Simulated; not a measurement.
# Stack of Ta2NOF MXene under Ti2CF2 MXene, shifted by two thirds of the diagonal in a perpendicular field

What dipole does a perpendicular field induce in the stack of Ta2NOF MXene under Ti2CF2 MXene, shifted by two thirds of the diagonal? A positive field points along +c.

Method: plane-wave DFT, r2SCAN-D4, built-in PAW.

Most raw output is cut from this account.

**1. The starting structure**

The cell holds 10 atoms: 3 F, 2 Ta, 1 N, 1 O, 2 Ti and 1 C. Its edges and angles: a = 3.127 Å, b = 3.127 Å, c = 54.626 Å, α = 90.0°, β = 90.0°, γ = 120.0°. Regions: layer 1: Ta2NOF MXene, 5 atoms (1 F, 2 Ta, 1 N and 1 O); layer 2: Ti2CF2 MXene, 5 atoms (2 F, 2 Ti and 1 C). Vacuum lies along c.

**2. Relaxing the slab**

The starting cell is a guess, so the in-plane lattice and the atoms are relaxed first, with the slab cut off from its images along the normal.

The input, input.yaml:

```yaml
crystal:
  lattice:
    - [3.12741, 0.0, 0.0]
    - [-1.563705, 2.708416508, 0.0]
    - [0.0, 0.0, 54.6264651418]
  atoms:
    - { symbol: F, position: [0.3333333333, 0.6666666667, 0.3917515062] }
    - { symbol: Ta, position: [0.6666666667, 0.3333333333, 0.4108888716] }
    - { symbol: "N", position: [0.0, 0.0, 0.4336747726] }
    - { symbol: Ta, position: [0.3333333333, 0.6666666667, 0.4564606735] }
    - { symbol: O, position: [0.6666666667, 0.3333333333, 0.4787233471] }
    - { symbol: F, position: [0.0, 0.0, 0.5299805535] }
    - { symbol: Ti, position: [0.3333333333, 0.6666666667, 0.5467211269], spin: 1.0 }
    - { symbol: C, position: [0.6666666667, 0.3333333333, 0.5691145236] }
    - { symbol: Ti, position: [0.0, 0.0, 0.5915079204], spin: 1.0 }
    - { symbol: F, position: [0.3333333333, 0.6666666667, 0.6082484938] }
  periodic: [true, true, false]
magnetization:
  spin_polarized: true
kpoints:
  mp_grid: { grid: [12, 12, 1] }
hamiltonian:
  xc: r2scan
  dispersion: d4
scf:
  occupations: { method: fermi_dirac, width: 0.05 }
  convergence: { dr2_threshold: 1.0e-09 }
relax:
  f_tol: 0.004
  max_steps: 90
  cell: {}
output:
  write_potential: true
  write_density: true
  volumetric_format: npy
```

Run with:

```console
dft run input.yaml --threads 8 --pin off --max-ram 12288MiB --backend cpu --events-out ev --progress --plain --runs-dir out
```

It took 5.4 min on 8 threads of Intel Xeon at 2.60GHz (Ice Lake), shared host; peak memory 3.1 GiB.

Relaxation path:

| step | energy less that of the first step (eV) | largest force component (eV/Å) | volume (Å³) |
| --- | --- | --- | --- |
| 1 | 0.0000 | 6.8174 | 462.70 |
| 2 | -2.1212 | 1.7794 | 458.98 |
| 3 | -2.4165 | 0.7209 | 446.96 |
| 4 | -2.4534 | 0.2181 | 454.01 |
| 5 | -2.4556 | 0.0549 | 454.69 |
| 6 | -2.4559 | 0.0355 | 454.11 |
| 7 | -2.4560 | 0.0129 | 454.17 |
| 8 | -2.4560 | 0.0022 | 454.14 |
| 9* | -2.4544 | 0.0023 | 454.14 |

Relaxation steps marked * repeat the geometry before them on a plane-wave basis chosen anew for their cell, so energy and pressure can jump there.

The run keeps the 6 symmetry operations that it works with, so distortions that break them were not tested.

```
cell as run  before  after  change
      a (Å)   3.127  3.098  -0.9 %
      b (Å)   3.127  3.098  -0.9 %
```

The atoms that moved most (Å, along periodic axes as changes of fractional coordinates times the final cell, across vacuum about the mean position):

| atom | dx | dy | dz | length |
| --- | --- | --- | --- | --- |
| Ta2 | 0.000 | 0.000 | 0.376 | 0.376 |
| F6 | 0.000 | 0.000 | -0.335 | 0.335 |
| Ti9 | 0.000 | 0.000 | -0.247 | 0.247 |
| N3 | 0.000 | 0.000 | 0.195 | 0.195 |
| Ta4 | 0.000 | 0.000 | 0.150 | 0.150 |
| C8 | 0.000 | 0.000 | -0.146 | 0.146 |
| F10 | 0.000 | 0.000 | 0.053 | 0.053 |
| Ti7 | 0.000 | 0.000 | -0.046 | 0.046 |

Final coordinates:

```cif
data_structure
_symmetry_space_group_name_H-M 'P 1'
_symmetry_Int_Tables_number 1
_cell_length_a 3.0983
_cell_length_b 3.0983
_cell_length_c 54.6265
_cell_angle_alpha 90.000
_cell_angle_beta 90.000
_cell_angle_gamma 120.000
_cell_volume 454.14
loop_
_atom_site_label
_atom_site_type_symbol
_atom_site_fract_x
_atom_site_fract_y
_atom_site_fract_z
_atom_site_occupancy
F1 F 0.33333 0.66667 0.39177 1
Ta2 Ta 0.66667 0.33333 0.41778 1
N3 N 0.00000 0.00000 0.43725 1
Ta4 Ta 0.33333 0.66667 0.45921 1
O5 O 0.66667 0.33333 0.47867 1
F6 F 0.00000 0.00000 0.52385 1
Ti7 Ti 0.33333 0.66667 0.54588 1
C8 C 0.66667 0.33333 0.56645 1
Ti9 Ti 0.00000 0.00000 0.58698 1
F10 F 0.33333 0.66667 0.60922 1
```

Numbers from this step:

- energy at zero smearing: -28542.2170 eV

The lattice constant a goes from 3.127 to 3.098 Å.

**3. Single point, field 0**

A sawtooth potential applies the field, turning back in the middle of the vacuum. With the dipole correction the typed value is the field outside the slab. The induced dipole is small, so the SCF threshold is tight.

The cell differs from the one that the last finished run ended in (c 54.626 → 29.878 Å).

The input, input.yaml:

```yaml
crystal:
  lattice:
    - [3.098348684, 0.0, 0.0]
    - [-1.549174342, 2.6832486701, 0.0]
    - [0.0, 0.0, 29.8784550224]
  atoms:
    - { symbol: F, position: [0.3333333333, 0.6666666667, 0.3012203942] }
    - { symbol: Ta, position: [0.6666666667, 0.3333333333, 0.3487693497] }
    - { symbol: "N", position: [0.0, 0.0, 0.3843698509] }
    - { symbol: Ta, position: [0.3333333333, 0.6666666667, 0.4245208099] }
    - { symbol: O, position: [0.6666666667, 0.3333333333, 0.4600894724] }
    - { symbol: F, position: [0.0, 0.0, 0.5426985313] }
    - { symbol: Ti, position: [0.3333333333, 0.6666666667, 0.5829734486] }
    - { symbol: C, position: [0.6666666667, 0.3333333333, 0.6205777621] }
    - { symbol: Ti, position: [0.0, 0.0, 0.6581093274] }
    - { symbol: F, position: [0.3333333333, 0.6666666667, 0.6987796058] }
kpoints:
  mp_grid: { grid: [18, 18, 1] }
  band_path:
    path: [[0, 0, 0], [0.5, 0, 0], [0.33333333, 0.33333333, 0], [0, 0, 0]]
    npoints: 16
hamiltonian:
  xc: r2scan
  dispersion: d4
scf:
  occupations: { method: fermi_dirac, width: 0.02585 }
  convergence: { dr2_threshold: 1.0e-10 }
efield:
  axis: 3
  dipole_correction: true
  ramp_position: 0.97
  ramp_width: 0.06
  amplitude: 0
output:
  dos: { projected: true, e_range: [-6, 5] }
  bader: true
  write_potential: true
  write_density: true
  volumetric_format: npy
  elf: true
```

Run time: 32 s. Hardware: 8 threads; peak memory 1.9 GiB; 4.1 min of CPU time.

This step gave:

| Quantity | Value |
| --- | --- |
| energy at zero smearing | -28542.2141 eV |
| work function, upper face | 4.644 eV |
| work function, lower face | 3.751 eV |
| dipole along the normal | -0.04104 e·Å |
| step between the vacuum levels | 0.8932 eV |

Running mean over a fixed 2.5 Å (it still follows the layers) of the planar mean; the ramp of the sawtooth is left out. Electron's electrostatic potential energy less the Fermi level against z:

```
z (Å)  electron's electrostatic potential energy less the Fermi level (eV)
    4                                                                 3.75
    5                                                                 3.75
    6                                                                 3.75
    7                                                                 3.65
    8                                                                0.758
    9                                                                -5.46
   10                                                                -13.0
   11                                                                -15.3
   12                                                                -15.7
   13                                                                -13.3
   14                                                                -5.48
   15                                                                0.236
   16                                                                -2.79
   17                                                                -8.50
   18                                                                -10.2
   19                                                                -10.3
   20                                                                -8.78
   21                                                                -3.33
   22                                                                 2.13
   23                                                                 4.58
   24                                                                 4.64
   25                                                                 4.64
   26                                                                 4.64
```

The density of states has structure finer than the step of the table below, so its rows give means over 0.2 eV, whole bins alone (the curve runs from -6 to 1.42 eV). Peaks (eV: height): -5.94: 13.6, -5.61: 11.8, -3.82: 6.24, -3.71: 12.6, -3.57: 24.0, -3.22: 6.79, 1.33: 8.15.

Density of states against energy, zero at the Fermi level; means over each step:

energy (eV), density of states (states/eV a cell) and a bar:
```
     -5.8        3.7 ############
     -5.6        6.2 ####################
     -5.4        2.2 #######
     -5.2        1.3 ####
     -5.0        0.0 
     -4.8        3.4 ###########
     -4.6        2.5 ########
     -4.4        1.6 #####
     -4.2        1.5 #####
     -4.0        1.6 #####
     -3.8        5.0 ################
     -3.6        9.2 ##############################
     -3.4        2.6 ########
     -3.2        3.8 ############
     -3.0        2.6 #########
     -2.8        1.4 #####
     -2.6        1.4 ####
     -2.4        1.8 ######
     -2.2        1.2 ####
     -2.0        0.7 ##
     -1.8        0.6 ##
     -1.6        2.1 #######
     -1.4        2.1 #######
     -1.2        2.1 #######
     -1.0        2.1 #######
     -0.8        2.1 #######
     -0.6        2.9 #########
     -0.4        2.9 #########
     -0.2        2.5 ########
      0.0        2.8 #########
      0.2        2.6 ########
      0.4        2.4 ########
      0.6        2.5 ########
      0.8        3.1 ##########
      1.0        3.7 ############
      1.2        5.8 ###################
```

Projected DOS per atom over height of the atomic layer and energy from the Fermi level. Layers: F Ta N Ta O F Ti C Ti F from below.

Values in states/eV, 22 rows by 10 columns, each cell a mean:
```
0.12 1.82 0.44 1.67 0.13 0.04 0.93 0.06 0.94 0.04
0.05 0.92 0.21 0.70 0.04 0.04 0.80 0.06 0.81 0.04
0.03 0.54 0.07 0.28 0.02 0.04 0.75 0.05 0.76 0.04
0.04 0.50 0.05 0.24 0.02 0.04 0.73 0.04 0.73 0.04
0.05 0.61 0.07 0.29 0.04 0.03 0.75 0.04 0.75 0.03
0.05 0.60 0.06 0.29 0.04 0.05 0.75 0.06 0.75 0.05
0.06 0.75 0.06 0.39 0.08 0.03 0.50 0.04 0.50 0.03
0.04 0.51 0.05 0.30 0.05 0.03 0.51 0.03 0.51 0.03
0.04 0.66 0.05 0.49 0.07 0.03 0.38 0.02 0.38 0.03
0.03 0.46 0.04 0.36 0.06 0.00 0.02 0.00 0.02 0.00
0.04 0.45 0.05 0.28 0.08 0.00 0.00 0.00 0.00 0.00
0.08 0.78 0.09 0.42 0.23 0.00 0.00 0.00 0.00 0.00
0.05 0.58 0.08 0.34 0.28 0.01 0.04 0.09 0.04 0.01
0.03 0.51 0.09 0.32 0.43 0.07 0.44 1.00 0.45 0.06
0.00 0.04 0.01 0.03 0.05 0.12 0.97 2.55 0.98 0.11
0.00 0.00 0.00 0.00 0.00 0.29 0.93 2.34 0.94 0.29
0.00 0.00 0.00 0.00 0.00 0.04 0.32 0.76 0.32 0.04
0.00 0.00 0.00 0.00 0.00 0.10 0.32 0.88 0.32 0.10
0.00 0.00 0.00 0.00 0.00 0.20 0.41 1.36 0.42 0.20
0.03 0.08 0.18 0.08 0.68 0.01 0.00 0.00 0.00 0.00
0.10 0.26 0.54 0.36 2.62 0.02 0.01 0.00 0.00 0.00
0.09 0.23 0.56 0.79 4.20 0.05 0.01 0.00 0.00 0.00
```
Columns: height of the atomic layer (Å) from 9 to 20.9 (not evenly spaced); rows upwards: energy from the Fermi level (eV) from -5.96 to 1.42.

Electronic bands along the path, in eV, zero at the Fermi level:

| point | band 40 | band 41 | band 42 | band 43 | band 44 | band 45 | band 46 | band 47 |
| --- | --- | --- | --- | --- | --- | --- | --- | --- |
| Γ | -2.88 | -1.77 | -1.77 | -0.80 | -0.10 | -0.10 | 0.44 | 0.96 |
| halfway | -3.16 | -2.86 | -0.92 | -0.55 | -0.39 | 0.80 | 1.01 | 1.22 |
| M | -3.29 | -3.23 | -1.64 | 1.12 | 1.43 | 1.65 | 1.66 | 1.79 |
| halfway | -3.56 | -2.71 | -0.70 | 0.32 | 0.68 | 1.27 | 1.48 | 1.57 |
| K | -3.56 | -1.20 | -0.93 | -0.42 | 0.41 | 0.94 | 0.95 | 1.88 |
| halfway | -3.55 | -2.29 | -1.83 | -0.22 | -0.08 | 0.83 | 1.56 | 1.76 |
| Γ | -2.88 | -1.77 | -1.77 | -0.80 | -0.10 | -0.10 | 0.44 | 0.96 |

Valence density in the ca plane at fractional y = 0.667, with atoms of F and Ta and Ti within 0.2 Å of it. It is the smooth field of the valence electrons, not physical close to the nuclei.

Ten steps, logarithmic in the rise over the least value, from '0' (0 e/Å³) to '9' (11 e/Å³), each cell a mean:
```
00000112344443322333210123322233333331100000
00000012454444322333210123322233434331100000
00001222333333344332100012223333333222221000
00024664222233577632100001247753222235653100
00137996322224788752000001379984221247985200
00137996322225787752000001379984221248995200
00025764222234677632100001257763222235763100
00002332233333344332100012223333332222321000
```
Columns run along c (16.0 Å, from fractional 0.23 to 0.77 of the cell), rows up along a (3.1 Å). Atoms in or near the plane, at fractional coordinates: F at (0.30, 0.33), Ta at (0.42, 0.33), Ti at (0.58, 0.33), F at (0.70, 0.33).

Electrostatic potential energy in the ca plane at fractional y = 0.667, with atoms of F and Ta and Ti within 0.2 Å of it. With pseudopotentials it is smooth inside the atoms' cores, unlike the true potential.

Ten even steps from '0' (-43 eV) to '9' (9 eV), each cell a mean:
```
98765567888888999999998888887666899999999999
98764567888888999999998888887666899999999999
98876678875568999999988777888777899999999999
55887888631136899999975324789888756999999999
00488888510004799999862112589998201699999999
00488888500004799999862112589998201699999999
44788888630026899999974223789888645999999999
98876678765568999999987667888878899999999999
```
Columns run along c (16.0 Å, from fractional 0.30 to 0.83 of the cell; values clipped at the 3rd and 97th percentile), rows up along a (3.1 Å). Atoms in or near the plane, at fractional coordinates: F at (0.30, 0.33), Ta at (0.42, 0.33), Ti at (0.58, 0.33), F at (0.70, 0.33).

ELF in the ca plane at fractional y = 0.667, with atoms of F and Ta and Ti within 0.2 Å of it. It is the smooth field of the valence electrons, not physical close to the nuclei.

Ten even steps from '0' (0.00) to '9' (0.81), each cell a mean:
```
00000000000013423664114675101565213687422100
00000000000014433664224775201575213787422100
00000000245311223532222454101342012367411025
00000002689951123325885211000000476424411389
00000014898883134248448410000002743621212797
00000014897884234248439510000002733621212797
00000003699962123326886211000001577423311499
00000001356411223432332343100332122256411136
```
Columns run along c (16.0 Å, from fractional 0.17 to 0.71 of the cell), rows up along a (3.1 Å). Atoms in or near the plane, at fractional coordinates: F at (0.30, 0.33), Ta at (0.42, 0.33), Ti at (0.58, 0.33), F at (0.70, 0.33).

The work function of the upper face is 4.64 eV.

**4. Single point, field 0.1 V/Å**

Edit input.yaml of step 3 so:

```diff
@@ -30,8 +30,6 @@
   dipole_correction: true
-  ramp_position: 0.97
-  ramp_width: 0.06
-  amplitude: 0
+  ramp_position: 0.9421
+  ramp_width: 0.1158
+  amplitude: 0.1
 output:
-  dos: { projected: true, e_range: [-6, 5] }
-  bader: true
   write_potential: true
@@ -39,2 +37 @@
   volumetric_format: npy
-  elf: true
```

Elapsed: 19 s, on 8 threads; peak memory 1.8 GiB; 2.5 min of CPU time.

The dipole is 0.0145 e·Å, 0.0556 e·Å from its value without field.

**5. Single point, field -0.1 V/Å**

Edit input.yaml of step 4 so:

```diff
@@ -32,3 +32,3 @@
   ramp_width: 0.1158
-  amplitude: 0.1
+  amplitude: -0.1
 output:
```

It took 19 s on 8 threads; peak memory 1.8 GiB.

The dipole is -0.0966 e·Å, -0.0555 e·Å from its value without field.

**6. Atoms held, field 0.5 V/Å**

Edit input.yaml of step 5 so:

```diff
@@ -30,5 +30,5 @@
   dipole_correction: true
-  ramp_position: 0.9421
-  ramp_width: 0.1158
-  amplitude: -0.1
+  ramp_position: 0.8874
+  ramp_width: 0.2251
+  amplitude: 0.5
 output:
```

Run time: 36 s. Hardware: 8 threads; peak memory 1.9 GiB.

The dipole is 0.237 e·Å, 0.278 e·Å from its value without field.

**7. Single point, field -0.3 V/Å**

Edit input.yaml of step 6 so:

```diff
@@ -30,6 +30,8 @@
   dipole_correction: true
-  ramp_position: 0.8874
-  ramp_width: 0.2251
-  amplitude: 0.5
+  ramp_position: 0.9397
+  ramp_width: 0.1206
+  amplitude: -0.3
 output:
+  dos: { projected: true, e_range: [-6, 5] }
+  bader: true
   write_potential: true
@@ -37 +39,2 @@
   volumetric_format: npy
+  elf: true
```

It took 34 s on 8 threads; peak memory 1.9 GiB.

The dipole is -0.208 e·Å, -0.167 e·Å from its value without field.

**8. Response, atoms held**

This step: plane-wave DFT, r2SCAN-D4, built-in PAW; response to a field along the normal, atoms held.

The dipoles give the slope, and the difference of two potentials shows where the field is screened.

This step gave:

- equivalent conductor thickness p/(ε₀AE): 12.09 Å
- distance between the outer atoms: 11.88 Å

The dipole of the cell by applied field:

| applied field (V/Å) | dipole of the cell (e·Å) |
| --- | --- |
| -0.300 | -0.208 |
| -0.100 | -0.0966 |
| 0.000 | -0.0410 |
| 0.100 | 0.0145 |
| 0.500 | 0.237 |

Local field over the applied field, running mean. From the potentials at -0.1 and 0.1 V/Å; running mean over 2.5 Å. Table of local field over applied field by z:

| z (Å) | local field over applied field |
| --- | --- |
| 5 | 1.000 |
| 6 | 0.996 |
| 7 | 0.953 |
| 8 | 0.752 |
| 9 | 0.457 |
| 10 | 0.181 |
| 11 | 0.0364 |
| 12 | -0.0163 |
| 13 | -0.00561 |
| 14 | 0.00303 |
| 15 | 0.00817 |
| 16 | 0.00598 |
| 17 | 0.00188 |
| 18 | 0.00187 |
| 19 | 0.0708 |
| 20 | 0.223 |
| 21 | 0.505 |
| 22 | 0.785 |
| 23 | 0.966 |
| 24 | 0.998 |
| 25 | 1.000 |

The induced electron density oscillates, so the rows of the table below give means over windows of 1 Å about each position, cut where the curve ends. Its maxima inside the range that stand out by 2 % of the span (Å: e/Å³ per V/Å): 8.4: 0.00329, 9.2: 0.00210, 10.4: 0.00182, 18.1: 1.7e-4, 20.3: -2.2e-4, 21.0: -0.00126. Its minima: 8.9: 0.00128, 9.6: 4.1e-4, 11.8: -3.5e-4, 19.7: -0.00205, 20.7: -0.00181, 21.5: -0.00329.

Electrons, planar mean, per unit field. Table of induced electron density by z; means over each step:

z (Å), induced electron density (e/Å³ per V/Å) and a bar from the least value:
```
        5    0.00000 ###############
        6    0.00002 ###############
        7    0.00024 ################
        8    0.00204 ##############################
        9    0.00175 ############################
       10    0.00119 ########################
       11    0.00049 ##################
       12   -0.00017 #############
       13   -0.00002 ##############
       14   -0.00006 ##############
       15    0.00000 ##############
       16    0.00004 ###############
       17   -0.00001 ##############
       18    0.00007 ###############
       19   -0.00057 ##########
       20   -0.00118 ######
       21   -0.00192 
       22   -0.00174 #
       23   -0.00017 #############
       24   -0.00001 ##############
       25    0.00000 ###############
```

By hand: between -0.1 and 0.1 V/Å the dipole changes by 0.1111 e·Å, a slope of 0.5553 e·Å²/V. A perfect conductor of thickness t has p = ε₀AEt, so t = 180.95 × 0.5553 / 8.314 = 12.09 Å (e/ε₀ = 180.95 V·Å, A in Å²).

The induced dipole is that of a conductor 12.09 Å thick.

**9. Relaxing in the field, field 0.1 V/Å**

This step: plane-wave DFT, r2SCAN-D4, built-in PAW.

Now the atoms may follow the field. A weak field makes forces of meV/Å to tens of meV/Å, so the force tolerance is set well below the usual one.

Edit input.yaml of step 7 so:

```diff
@@ -17,6 +17,3 @@
 kpoints:
-  mp_grid: { grid: [18, 18, 1] }
-  band_path:
-    path: [[0, 0, 0], [0.5, 0, 0], [0.33333333, 0.33333333, 0], [0, 0, 0]]
-    npoints: 16
+  mp_grid: { grid: [12, 12, 1] }
 hamiltonian:
@@ -30,8 +27,9 @@
   dipole_correction: true
-  ramp_position: 0.9397
-  ramp_width: 0.1206
-  amplitude: -0.3
+  ramp_position: 0.9421
+  ramp_width: 0.1158
+  amplitude: 0.1
+relax:
+  f_tol: 0.001
+  max_steps: 60
 output:
-  dos: { projected: true, e_range: [-6, 5] }
-  bader: true
   write_potential: true
@@ -39,2 +37 @@
   volumetric_format: npy
-  elf: true
```

Elapsed: 28 s, on 8 threads; peak memory 1.7 GiB; 3.3 min of CPU time.

Hardly anything moved in the relaxation; the energy changed by under 0.2 meV an atom.

Numbers from this step:

* energy at zero smearing: -28542.2145 eV
* dipole along the normal: 0.02197 e·Å

The relaxation took 4 steps and lowered the energy by 1.4e-4 eV; the largest force on the free atoms ends at 9.8e-4 eV/Å.

The dipole is 0.0220 e·Å, 0.0630 e·Å from its value without field.

(Continued in part 2 of 2.)

[Logs are printed without paths, hosts, clocks, repeated set-up lines and the standing remarks that a program may print on its own settings, such as how far it seeks lower states.]

[Hosts, paths, dates, database ids (printed as entryN), source tags and the programs' standing remarks are cut or masked in the printed files.]

[Maps of the electrostatic potential energy from the program leave out the sawtooth potential of an applied field or a dipole correction, so their vacuum need not be flat; planar profiles and work functions include it.]

[The density of states shown here was stored with 400 of the rows of the run's finer table, so its peaks can read low, often by over a quarter, or be missed, and its means over a window can be off by a tenth or more.]
